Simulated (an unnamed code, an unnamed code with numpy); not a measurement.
# Si5Ge3 (alloy, x = 0.375, one random ordering in a cell of 16 atoms, cell built by hand): Seebeck coefficient, 300 K against p-type doping, fitted and tested on a withheld row

The structure was built from a prototype and need not be the compound's stable phase.

System: Si5Ge3 (alloy, x = 0.375, one random ordering in a cell of 16 atoms, cell built by hand), 6 Ge and 10 Si in the cell, space group C2. Cell as run: a = 7.807, b = 7.807, c = 7.807 Å, angles 120.0, 120.0, 90.0°, 16 atoms.

Method: DFT r2SCAN, scalar-relativistic, plane waves, PAW; PAW set soft_1 (unnamed code). Settings shared by all rows: cutoff 500 eV. At 300 K and 1e18 cm⁻³ the holes give a Lorenz number of 2.17e-8 V²/K², against 1.86e-8 for one parabolic band: non-parabolic or further bands raise it, and so does an edge that the interpolation resolves poorly, so the value is rough. Semilocal functionals usually give gaps that are too small, and light masses that are too light along with them. Spin–orbit coupling is left out, which can shift and split bands of the heavier elements.

Boltzmann transport in rigid bands with a constant relaxation time, without phonon drag. Mean of the diagonal.

Results; the value marked ? is withheld:

```tsv
p-type doping (cm⁻³)	Seebeck coefficient, 300 K (μV/K)
1.000e17	671.3
1.000e18	473.2
3.000e18	?
1.000e19	278.2
1.000e21	30.3
```

Q: What Seebeck coefficient, 300 K should the row at p-type doping = 3.000e18 cm⁻³ hold? Fit a suitable law to the other rows.

**Law.** For a non-degenerate semiconductor the Seebeck coefficient moves by (k/e) ln 10 = 198 μV/K for each decade of carriers, a straight line in log10 n. Only rows with |S| over 200 μV/K (a picked bound, near the onset of degeneracy) and past any maximum of |S| are used. In symbols, S = c0 + c1 log10 n, with Seebeck coefficient, 300 K in μV/K.

**Fit.** Least squares on 3 rows: the means are 18 for log10 n and 474.233 for the value; the sums about the means are Sxx = 2 and Sxy = -393.1. So c1 = Sxy/Sxx = -196.55 and c0 = 474.233 − c1 × 18 = 4012.13.

```tsv
p-type doping (cm⁻³)	log10 n	computed	fit	computed − fit
1.000e17	17	671.3	670.78	0.52
1.000e18	18	473.2	474.23	-1.03
1.000e19	19	278.2	277.68	0.52
```

The slope is -197 μV/K a decade, 99 % of the non-degenerate 198.

**Prediction.** At p-type doping = 3.000e18 cm⁻³, log10 n = 18.477, so the law predicts 380.48 μV/K. The computed value is 379.3 μV/K, 1.18 below the prediction (0.3 % of it). The row lies between fitted rows, so this is an interpolation.

Wall times in the study that this comes from, which may hold more runs than are used here (unnamed code, r2SCAN, Si5Ge3, 16 atoms, k-mesh 4×4×4, cutoff 500 eV), all on 4 threads of Arm Neoverse V2, shared host:

| run | dense mesh | runs | wall time |
| --- | --- | --- | --- |
| SCF | – | 1 | 29 s |
| cell relaxation | – | 2 | 76 s to 2.6 min each |
| SCF, dense-mesh levels and bands, from a saved state | 6×6×6 | 1 | 2.6 min |
| SCF and states at listed k-points, from a saved state | – | 1 | 3 min |

Each time is that of one step. Some steps read the files of earlier runs, which need not all be listed here.

[Launcher and loader lines and one remark on files are left out of these logs.]

[Logs are printed without paths, hosts, clocks, repeated set-up lines and the standing remarks that a program may print on its own settings, such as how far it seeks lower states.]

[Hosts, paths, dates, database ids (printed as entryN), source tags and the programs' standing remarks are cut or masked in the printed files.]
